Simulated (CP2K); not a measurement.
# Inner-shell spectrum of acrylic acid, part 2 of 2

Aim: the absorption lines of gas-phase acrylic acid (O K edge), atom by atom, and how they depend on functional, basis and the core-level correction.

CP2K 2026.2; core excitations of acrylic acid by linear-response TDDFT with core-valence separation.

So far. Step 2 (Geometry): The optimisation converged. Bond lengths (Å): C1–C2 1.338, C2–C3 1.483, C3–O4 1.380, C3–O5 1.223, C–H 1.089, O–H 0.980.

### 4. GW2X correction, O K edge

Level of this step: core excitations by linear-response TDDFT with core-valence separation, all-electron GAPW, PBEh(45%), GW2X correction of the core level (CP2K).

Changed: GW2X switched on. The orbitals of the earlier run with this functional and basis are copied in, so most of the SCF is skipped.

run.inp reads:

```
&GLOBAL
  PROJECT mol
  RUN_TYPE ENERGY
  PRINT_LEVEL LOW
  PREFERRED_DIAG_LIBRARY SCALAPACK
&END GLOBAL
&FORCE_EVAL
  &DFT
    BASIS_SET_FILE_NAME EMSL_BASIS_SETS
    POTENTIAL_FILE_NAME POTENTIAL
    AUTO_BASIS RI_XAS MEDIUM
    CHARGE 0
    &MGRID
      CUTOFF 300
      REL_CUTOFF 50
      NGRIDS 5
    &END MGRID
    &QS
      METHOD GAPW
    &END QS
    &POISSON
      PERIODIC NONE
      PSOLVER WAVELET
    &END POISSON
    &SCF
      SCF_GUESS RESTART
      EPS_SCF 1.0E-07
      MAX_SCF 60
    &END SCF
    &XC
      &XC_FUNCTIONAL
        &HYB_GGA_XC_PBEH
          _BETA 0.45
        &END HYB_GGA_XC_PBEH
      &END XC_FUNCTIONAL
      &HF
        FRACTION 0.45
        &MEMORY
          MAX_MEMORY 3600
        &END MEMORY
      &END HF
    &END XC
    &XAS_TDP
      &DONOR_STATES
        DEFINE_EXCITED BY_INDEX
        ATOM_LIST 4 5
        STATE_TYPES 1s 1s
        N_SEARCH 5
        LOCALIZE
      &END DONOR_STATES
      TAMM_DANCOFF T
      N_EXCITED 30
      GRID O 150 200
      &KERNEL
        RI_REGION 3
        &XC_FUNCTIONAL
          &HYB_GGA_XC_PBEH
            _BETA 0.45
          &END HYB_GGA_XC_PBEH
        &END XC_FUNCTIONAL
        &EXACT_EXCHANGE
          FRACTION 0.45
        &END EXACT_EXCHANGE
      &END KERNEL
      &GW2X
      &END GW2X
    &END XAS_TDP
    &LOCALIZE
    &END LOCALIZE
  &END DFT
  &SUBSYS
    &CELL
      ABC 14 14 14
      PERIODIC NONE
    &END CELL
    &TOPOLOGY
      &CENTER_COORDINATES
      &END CENTER_COORDINATES
    &END TOPOLOGY
    &COORD
      C    -1.568679   -0.209317   -0.238532
      C    -0.465844    0.359558    0.262311
      C     0.883619   -0.153822   -0.074509
      O     1.861190    0.595978    0.546803
      O     1.143836   -1.106103   -0.797281
      H    -1.493175   -1.067479   -0.907001
      H    -2.560062    0.169531    0.006970
      H    -0.510884    1.218955    0.930957
      H     2.710000    0.192698    0.270281
    &END COORD
    &KIND C
      BASIS_SET aug-cc-pVDZ
      POTENTIAL ALL
    &END KIND
    &KIND O
      BASIS_SET aug-cc-pVDZ
      POTENTIAL ALL
    &END KIND
    &KIND H
      BASIS_SET aug-cc-pVDZ
      POTENTIAL ALL
    &END KIND
  &END SUBSYS
&END FORCE_EVAL
```

On the command line:

```sh
> OMP_NUM_THREADS=2 cp2k.psmp -i run.inp -o run.out
```

Numbers of over 12 decimals in the logs are rounded to 6 here.

The program printed:

```text
 [... SCF ...]
 Total energy:                                              -266.915291
 [...]
  # Start of calculations for donor state of type 1s for atom   4 of kind O
    The following localized MO(s) have been associated with the donor state(s)
    based on the overlap with the components of a minimal STO basis:
                                             Spin   MO index     overlap(sum)
                                                1          1          0.99638
    The next best overlap for spin 1 is 0.00000 for MO with index    1
    Mulliken population analysis retricted to the associated MO(s) yields:
                                                  Spin  MO index     charge
                                                     1         1      0.997
    - GW2X correction for donor MO with spin  1 and MO index    1:
                             iteration                convergence (eV)
                                     1                       16.875211
                                     2                        4.313953
                                     3                        0.100340
                                     4                        0.000045
      Final GW2X shift for this donor MO (eV):   5.224966
    Calculations done:
    First singlet XAS excitation energy (eV):                535.238927
    Ionization potentials for XPS (GW2X):                    539.768888
  # Start of calculations for donor state of type 1s for atom   5 of kind O
    The following localized MO(s) have been associated with the donor state(s)
    based on the overlap with the components of a minimal STO basis:
                                             Spin   MO index     overlap(sum)
                                                1          2          0.99591
    The next best overlap for spin 1 is 0.00000 for MO with index    1
    Mulliken population analysis retricted to the associated MO(s) yields:
                                                  Spin  MO index     charge
                                                     1         2      0.996
    - GW2X correction for donor MO with spin  1 and MO index    2:
                             iteration                convergence (eV)
                                     1                       16.316485
                                     2                        5.230243
                                     3                        0.171589
                                     4                        0.000146
      Final GW2X shift for this donor MO (eV):   4.802644
    Calculations done:
    First singlet XAS excitation energy (eV):                531.830859
    Ionization potentials for XPS (GW2X):                    537.785021
  !===========================================================================!
  !     End of TDDFPT driven X-rays absorption spectroscopy calculations      !
  !===========================================================================!
 ENERGY| Total FORCE_EVAL ( QS ) energy [hartree]           -265.679349
```

The job ended after 18 s (2 threads of Arm Neoverse V2, shared host; peak memory 1.8 GiB).

The closing ENERGY line (-265.679 Ha) differs from the SCF total energy (-266.915 Ha); it is printed after the GW2X step and isn't used here.

Against PBEh(45%) in aug-cc-pVDZ, the leading lines move by +5.23 eV (O4, to 535.24) and +4.80 eV (O5, to 531.83).

| atom | GW2X shift (eV) | core ionisation energy (eV) | leading line (eV) | term value (eV) |
| --- | --- | --- | --- | --- |
| O4 | 5.22 | 539.77 | 535.24 | 4.53 |
| O5 | 4.80 | 537.79 | 531.83 | 5.96 |

### 5. Another functional, O K edge

Changed: functional from PBEh(45%) to PBE0.

run.inp reads:

```
&GLOBAL
  PROJECT mol
  RUN_TYPE ENERGY
  PRINT_LEVEL LOW
  PREFERRED_DIAG_LIBRARY SCALAPACK
&END GLOBAL
&FORCE_EVAL
  &DFT
    BASIS_SET_FILE_NAME EMSL_BASIS_SETS
    POTENTIAL_FILE_NAME POTENTIAL
    AUTO_BASIS RI_XAS MEDIUM
    CHARGE 0
    &MGRID
      CUTOFF 300
      REL_CUTOFF 50
      NGRIDS 5
    &END MGRID
    &QS
      METHOD GAPW
    &END QS
    &POISSON
      PERIODIC NONE
      PSOLVER WAVELET
    &END POISSON
    &SCF
      SCF_GUESS ATOMIC
      EPS_SCF 1.0E-07
      MAX_SCF 60
    &END SCF
    &XC
      &XC_FUNCTIONAL
        &HYB_GGA_XC_PBEH
        &END HYB_GGA_XC_PBEH
      &END XC_FUNCTIONAL
      &HF
        FRACTION 0.25
        &MEMORY
          MAX_MEMORY 3600
        &END MEMORY
      &END HF
    &END XC
    &XAS_TDP
      &DONOR_STATES
        DEFINE_EXCITED BY_INDEX
        ATOM_LIST 4 5
        STATE_TYPES 1s 1s
        N_SEARCH 5
        LOCALIZE
      &END DONOR_STATES
      TAMM_DANCOFF T
      N_EXCITED 30
      GRID O 150 200
      &KERNEL
        RI_REGION 3
        &XC_FUNCTIONAL
          &HYB_GGA_XC_PBEH
          &END HYB_GGA_XC_PBEH
        &END XC_FUNCTIONAL
        &EXACT_EXCHANGE
          FRACTION 0.25
        &END EXACT_EXCHANGE
      &END KERNEL
    &END XAS_TDP
    &LOCALIZE
    &END LOCALIZE
  &END DFT
  &SUBSYS
    &CELL
      ABC 14 14 14
      PERIODIC NONE
    &END CELL
    &TOPOLOGY
      &CENTER_COORDINATES
      &END CENTER_COORDINATES
    &END TOPOLOGY
    &COORD
      C    -1.568679   -0.209317   -0.238532
      C    -0.465844    0.359558    0.262311
      C     0.883619   -0.153822   -0.074509
      O     1.861190    0.595978    0.546803
      O     1.143836   -1.106103   -0.797281
      H    -1.493175   -1.067479   -0.907001
      H    -2.560062    0.169531    0.006970
      H    -0.510884    1.218955    0.930957
      H     2.710000    0.192698    0.270281
    &END COORD
    &KIND C
      BASIS_SET aug-cc-pVDZ
      POTENTIAL ALL
    &END KIND
    &KIND O
      BASIS_SET aug-cc-pVDZ
      POTENTIAL ALL
    &END KIND
    &KIND H
      BASIS_SET aug-cc-pVDZ
      POTENTIAL ALL
    &END KIND
  &END SUBSYS
&END FORCE_EVAL
```

The program printed:

```text
 [... SCF ...]
 Total energy:                                              -266.907275
 [...]
  # Start of calculations for donor state of type 1s for atom   4 of kind O
    The following localized MO(s) have been associated with the donor state(s)
    based on the overlap with the components of a minimal STO basis:
                                             Spin   MO index     overlap(sum)
                                                1          1          0.99574
[...]
Mulliken population analysis retricted to the associated MO(s) yields:
                                                  Spin  MO index     charge
                                                     1         2      0.995
    Calculations done:
    First singlet XAS excitation energy (eV):                518.922598
  !===========================================================================!
  !     End of TDDFPT driven X-rays absorption spectroscopy calculations      !
  !===========================================================================!
 ENERGY| Total FORCE_EVAL ( QS ) energy [hartree]           -266.907275
```

Elapsed: 63 s, on 2 threads; peak memory 1.8 GiB; 1.7 min of CPU time.

Against PBEh(45%) in aug-cc-pVDZ, the leading lines move by -8.96 eV (O4, to 521.05) and -8.11 eV (O5, to 518.92); the strength of O4's goes from 0.0134 to 0.0095. The next line of O4 over the strength cut lies 1.90 eV higher, against 1.41.

### 6. Another basis, O K edge

Changed: basis from aug-cc-pVDZ to pc-1.

run.inp reads:

```
&GLOBAL
  PROJECT mol
  RUN_TYPE ENERGY
  PRINT_LEVEL LOW
  PREFERRED_DIAG_LIBRARY SCALAPACK
&END GLOBAL
&FORCE_EVAL
  &DFT
    BASIS_SET_FILE_NAME EMSL_BASIS_SETS
    POTENTIAL_FILE_NAME POTENTIAL
    AUTO_BASIS RI_XAS MEDIUM
    CHARGE 0
    &MGRID
      CUTOFF 300
      REL_CUTOFF 50
      NGRIDS 5
    &END MGRID
    &QS
      METHOD GAPW
    &END QS
    &POISSON
      PERIODIC NONE
      PSOLVER WAVELET
    &END POISSON
    &SCF
      SCF_GUESS ATOMIC
      EPS_SCF 1.0E-07
      MAX_SCF 60
    &END SCF
    &XC
      &XC_FUNCTIONAL
        &HYB_GGA_XC_PBEH
          _BETA 0.45
        &END HYB_GGA_XC_PBEH
      &END XC_FUNCTIONAL
      &HF
        FRACTION 0.45
        &MEMORY
          MAX_MEMORY 3600
        &END MEMORY
      &END HF
    &END XC
    &XAS_TDP
      &DONOR_STATES
        DEFINE_EXCITED BY_INDEX
        ATOM_LIST 4 5
        STATE_TYPES 1s 1s
        N_SEARCH 5
        LOCALIZE
      &END DONOR_STATES
      TAMM_DANCOFF T
      N_EXCITED 30
      GRID O 150 200
      &KERNEL
        RI_REGION 3
        &XC_FUNCTIONAL
          &HYB_GGA_XC_PBEH
            _BETA 0.45
          &END HYB_GGA_XC_PBEH
        &END XC_FUNCTIONAL
        &EXACT_EXCHANGE
          FRACTION 0.45
        &END EXACT_EXCHANGE
      &END KERNEL
    &END XAS_TDP
    &LOCALIZE
    &END LOCALIZE
  &END DFT
  &SUBSYS
    &CELL
      ABC 14 14 14
      PERIODIC NONE
    &END CELL
    &TOPOLOGY
      &CENTER_COORDINATES
      &END CENTER_COORDINATES
    &END TOPOLOGY
    &COORD
      C    -1.568679   -0.209317   -0.238532
      C    -0.465844    0.359558    0.262311
      C     0.883619   -0.153822   -0.074509
      O     1.861190    0.595978    0.546803
      O     1.143836   -1.106103   -0.797281
      H    -1.493175   -1.067479   -0.907001
      H    -2.560062    0.169531    0.006970
      H    -0.510884    1.218955    0.930957
      H     2.710000    0.192698    0.270281
    &END COORD
    &KIND C
      BASIS_SET pc-1
      POTENTIAL ALL
    &END KIND
    &KIND O
      BASIS_SET pc-1
      POTENTIAL ALL
    &END KIND
    &KIND H
      BASIS_SET pc-1
      POTENTIAL ALL
    &END KIND
  &END SUBSYS
&END FORCE_EVAL
```

The program printed:

```text
 [... SCF ...]
 Total energy:                                              -266.819417
 [...]
  # Start of calculations for donor state of type 1s for atom   4 of kind O
    The following localized MO(s) have been associated with the donor state(s)
    based on the overlap with the components of a minimal STO basis:
                                             Spin   MO index     overlap(sum)
                                                1          1          0.99873
[...]
Mulliken population analysis retricted to the associated MO(s) yields:
                                                  Spin  MO index     charge
                                                     1         2      0.999
    Calculations done:
    First singlet XAS excitation energy (eV):                526.324528
  !===========================================================================!
  !     End of TDDFPT driven X-rays absorption spectroscopy calculations      !
  !===========================================================================!
 ENERGY| Total FORCE_EVAL ( QS ) energy [hartree]           -266.819417
```

Elapsed: 42 s, on 2 threads; peak memory 1.5 GiB.

Against PBEh(45%) in aug-cc-pVDZ, the leading lines move by -0.64 eV (O4, to 529.37) and -0.70 eV (O5, to 526.33); the strength of O4's goes from 0.0134 to 0.0139. The next line of O4 over the strength cut lies 1.65 eV higher, against 1.41.

| atom | energy (eV) | states | strength, one atom |
| --- | --- | --- | --- |
| O4 (bonded to C and H) | 529.37 | 1 | 0.0139 |
|  | 531.02 | 1 | 0.0271 |
|  | 533.56 | 1 | 0.0040 |
|  | 533.93 | 1 | 0.0357 |
| O5 (bonded to C) | 526.33 | 1 | 0.0356 |
|  | 531.49 | 1 | 0.0067 |
|  | 531.83 | 1 | 0.0046 |
|  | 532.75 | 1 | 0.0057 |

### 7. Full TDDFT, O K edge

Changed: the Tamm–Dancoff approximation dropped. The orbitals of the earlier run with this functional and basis are copied in, so most of the SCF is skipped.

run.inp reads:

```
&GLOBAL
  PROJECT mol
  RUN_TYPE ENERGY
  PRINT_LEVEL LOW
  PREFERRED_DIAG_LIBRARY SCALAPACK
&END GLOBAL
&FORCE_EVAL
  &DFT
    BASIS_SET_FILE_NAME EMSL_BASIS_SETS
    POTENTIAL_FILE_NAME POTENTIAL
    AUTO_BASIS RI_XAS MEDIUM
    CHARGE 0
    &MGRID
      CUTOFF 300
      REL_CUTOFF 50
      NGRIDS 5
    &END MGRID
    &QS
      METHOD GAPW
    &END QS
    &POISSON
      PERIODIC NONE
      PSOLVER WAVELET
    &END POISSON
    &SCF
      SCF_GUESS RESTART
      EPS_SCF 1.0E-07
      MAX_SCF 60
    &END SCF
    &XC
      &XC_FUNCTIONAL
        &HYB_GGA_XC_PBEH
          _BETA 0.45
        &END HYB_GGA_XC_PBEH
      &END XC_FUNCTIONAL
      &HF
        FRACTION 0.45
        &MEMORY
          MAX_MEMORY 3600
        &END MEMORY
      &END HF
    &END XC
    &XAS_TDP
      &DONOR_STATES
        DEFINE_EXCITED BY_INDEX
        ATOM_LIST 4 5
        STATE_TYPES 1s 1s
        N_SEARCH 5
        LOCALIZE
      &END DONOR_STATES
      TAMM_DANCOFF F
      N_EXCITED 30
      GRID O 150 200
      &KERNEL
        RI_REGION 3
        &XC_FUNCTIONAL
          &HYB_GGA_XC_PBEH
            _BETA 0.45
          &END HYB_GGA_XC_PBEH
        &END XC_FUNCTIONAL
        &EXACT_EXCHANGE
          FRACTION 0.45
        &END EXACT_EXCHANGE
      &END KERNEL
    &END XAS_TDP
    &LOCALIZE
    &END LOCALIZE
  &END DFT
  &SUBSYS
    &CELL
      ABC 14 14 14
      PERIODIC NONE
    &END CELL
    &TOPOLOGY
      &CENTER_COORDINATES
      &END CENTER_COORDINATES
    &END TOPOLOGY
    &COORD
      C    -1.568679   -0.209317   -0.238532
      C    -0.465844    0.359558    0.262311
      C     0.883619   -0.153822   -0.074509
      O     1.861190    0.595978    0.546803
      O     1.143836   -1.106103   -0.797281
      H    -1.493175   -1.067479   -0.907001
      H    -2.560062    0.169531    0.006970
      H    -0.510884    1.218955    0.930957
      H     2.710000    0.192698    0.270281
    &END COORD
    &KIND C
      BASIS_SET aug-cc-pVDZ
      POTENTIAL ALL
    &END KIND
    &KIND O
      BASIS_SET aug-cc-pVDZ
      POTENTIAL ALL
    &END KIND
    &KIND H
      BASIS_SET aug-cc-pVDZ
      POTENTIAL ALL
    &END KIND
  &END SUBSYS
&END FORCE_EVAL
```

The program printed:

```text
 [... SCF ...]
 Total energy:                                              -266.915291
 [...]
  # Start of calculations for donor state of type 1s for atom   4 of kind O
    The following localized MO(s) have been associated with the donor state(s)
    based on the overlap with the components of a minimal STO basis:
                                             Spin   MO index     overlap(sum)
                                                1          1          0.99638
[...]
Mulliken population analysis retricted to the associated MO(s) yields:
                                                  Spin  MO index     charge
                                                     1         2      0.996
    Calculations done:
    First singlet XAS excitation energy (eV):                527.027544
  !===========================================================================!
  !     End of TDDFPT driven X-rays absorption spectroscopy calculations      !
  !===========================================================================!
 ENERGY| Total FORCE_EVAL ( QS ) energy [hartree]           -266.915291
```

Wall time 17 s (2 threads); peak memory 1.8 GiB.

Against PBEh(45%) in aug-cc-pVDZ, the leading lines stay where they were.

### 8. The O K edge level by level

| level | exact exchange (%) | O4 (eV) | O5 (eV) |
| --- | --- | --- | --- |
| PBE0 | 25 | 521.05 | 518.92 |
| PBEh(45%) | 45 | 530.01 | 527.03 |
| PBEh(45%) + GW2X | 45 | 535.24 | 531.83 |

Leading lines.

### 9. Summary of results

```
O 1s ionisation energy, PBEh(45%) + GW2X  : O4 539.77 and O5 537.79 eV
O K edge, leading lines, PBEh(45%) + GW2X : O4 535.24 eV and O5 531.83 eV
```

In words: At the O K edge the leading line of O4 moves from 521.0 eV (PBE0) to 530.0 eV (PBEh(45%)); with GW2X it lies at 535.2 eV (PBEh(45%)). At PBEh(45%) + GW2X the leading lines run from O5 (bonded to C) to O4 (bonded to C and H) over 3.41 eV. Lines are vertical, at one geometry, with no vibrational structure. GW2X ionisation energies and lines can be off by 1 to 2 eV either way, and a good line position may hide errors that cancel. These values hold no scalar relativity, about 0.4 eV for O 1s. Rydberg lines, and the discretised continuum above threshold, depend on the basis and the box.

[Banner, clock and machine lines of the logs are left out without a mark of their own.]

[Logs are printed without paths, hosts, clocks, repeated set-up lines and the standing remarks that a program may print on its own settings, such as how far it seeks lower states.]

[Hosts, paths, dates, database ids (printed as entryN), source tags and the programs' standing remarks are cut or masked in the printed files.]
